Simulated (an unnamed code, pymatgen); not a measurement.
## An unknown phase: cell and symmetry from its lines

A single-phase powder gives the lines below with neutrons of λ = 1.225 Å (absorption by B left out). It contains Ti, Sc and B. Its calculated density is 3.13 g/cm³.

Calculated pattern (pymatgen): kinematic powder neutron diffraction, constant wavelength, bound coherent scattering lengths of natural elements, Lorentz factor 1/(sin² θ cos θ), nuclear scattering alone, no thermal factor. Listed are lines of intensity 0.5 or more between 10° and 100°.

```
2θ (°)   d (Å)      I
15.025  4.6847  100.0
21.311  3.3126   24.8
26.177  2.7047   81.0
30.317  2.3423   87.1
33.998  2.0950   82.9
37.357  1.9125   17.2
43.407  1.6563   90.5
46.188  1.5616   59.9
48.844  1.4814   10.7
51.397  1.4125   71.6
53.862  1.3523   41.9
56.252  1.2993   34.6
58.577  1.2520   16.0
63.065  1.1712   24.7
65.242  1.1362   55.4
67.381  1.1042    9.8
69.488  1.0747   45.5
71.565  1.0475   82.9
73.618  1.0223   47.2
75.650  0.9988    5.6
79.661  0.9563   73.0
81.647  0.9369   26.2
83.622  0.9187   15.1
85.590  0.9016   47.8
89.512  0.8699   57.8
91.471  0.8553    9.3
95.396  0.8281   31.2
97.368  0.8155   36.4
99.348  0.8034    8.9
```

**Task.** Index the lines, give the cell and say what the absences tell of the space group.

Take 1/d² = (2 sin θ/λ)² for each line. The values are whole multiples N of one number, 0.045566 Å⁻², so the metric is cubic with N = h² + k² + l².

```
2θ (°)  1/d² (Å⁻²)   N       hkl  a = d√N (Å)
15.025     0.04556   1       100       4.6848
21.311     0.09113   2       110       4.6846
26.177     0.13670   3       111       4.6847
30.317     0.18226   4       200       4.6847
33.998     0.22783   5       210       4.6847
37.357     0.27339   6       211       4.6847
43.407     0.36453   8       220       4.6847
46.188     0.41010   9  221, 300       4.6846
48.844     0.45566  10       310       4.6847
51.397     0.50123  11       311       4.6847
53.862     0.54680  12       222       4.6847
56.252     0.59236  13       320       4.6846
58.577     0.63793  14       321       4.6846
63.065     0.72906  16       400       4.6847
65.242     0.77463  17  410, 322       4.6847
67.381     0.82019  18  411, 330       4.6847
69.488     0.86577  19       331       4.6846
71.565     0.91132  20       420       4.6847
73.618     0.95688  21       421       4.6847
75.650     1.00246  22       332       4.6847
79.661     1.09358  24       422       4.6847
81.647     1.13916  25  430, 500       4.6846
83.622     1.18472  26  431, 510       4.6847
85.590     1.23030  27  511, 333       4.6846
89.512     1.32143  29  432, 520       4.6847
91.471     1.36699  30       521       4.6847
95.396     1.45811  32       440       4.6847
97.368     1.50370  33  522, 441       4.6846
99.348     1.54926  34  530, 433       4.6846
```

Cell: a = 4.6847 Å; volume 102.8 Å³.

In the true structure no condition holds for general hkl: the lattice is primitive. The space group sets no further condition on zones or rows. Absences alone leave P23, Pm-3, P432, P-43m and Pm-3m; intensities must choose among them.

The cell's mass is ρV/1.6605 = 194 u, which 1 × Sc3TiB (193.55 u each) matches.

Structure used (Sc3TiB, Pm-3m (no. 221)):

| site | atom | x | y | z |
| --- | --- | --- | --- | --- |
| 1a | Ti | 0 | 0 | 0 |
| 3c | Sc | 1/2 | 1/2 | 0 |
| 1b | B | 1/2 | 1/2 | 1/2 |

A made-up structure: cell and coordinates come from a PBE relaxation of a made-up starting structure.

Wall times of the underlying runs (Sc3TiB), all on 4 threads of Arm Neoverse V2, shared host:

| program | run | level | atoms | k-mesh | cutoff | wall time |
| --- | --- | --- | --- | --- | --- | --- |
| pymatgen | neutron powder pattern | – | – | – | – | 1.4 s |
| unnamed code | cell relaxation | PBE | 5 | 6×6×6 | 420 eV | 6.1 s |

[Logs are printed without paths, hosts, clocks, repeated set-up lines and the standing remarks that a program may print on its own settings, such as how far it seeks lower states.]

[A formula made up here can match a known compound.]
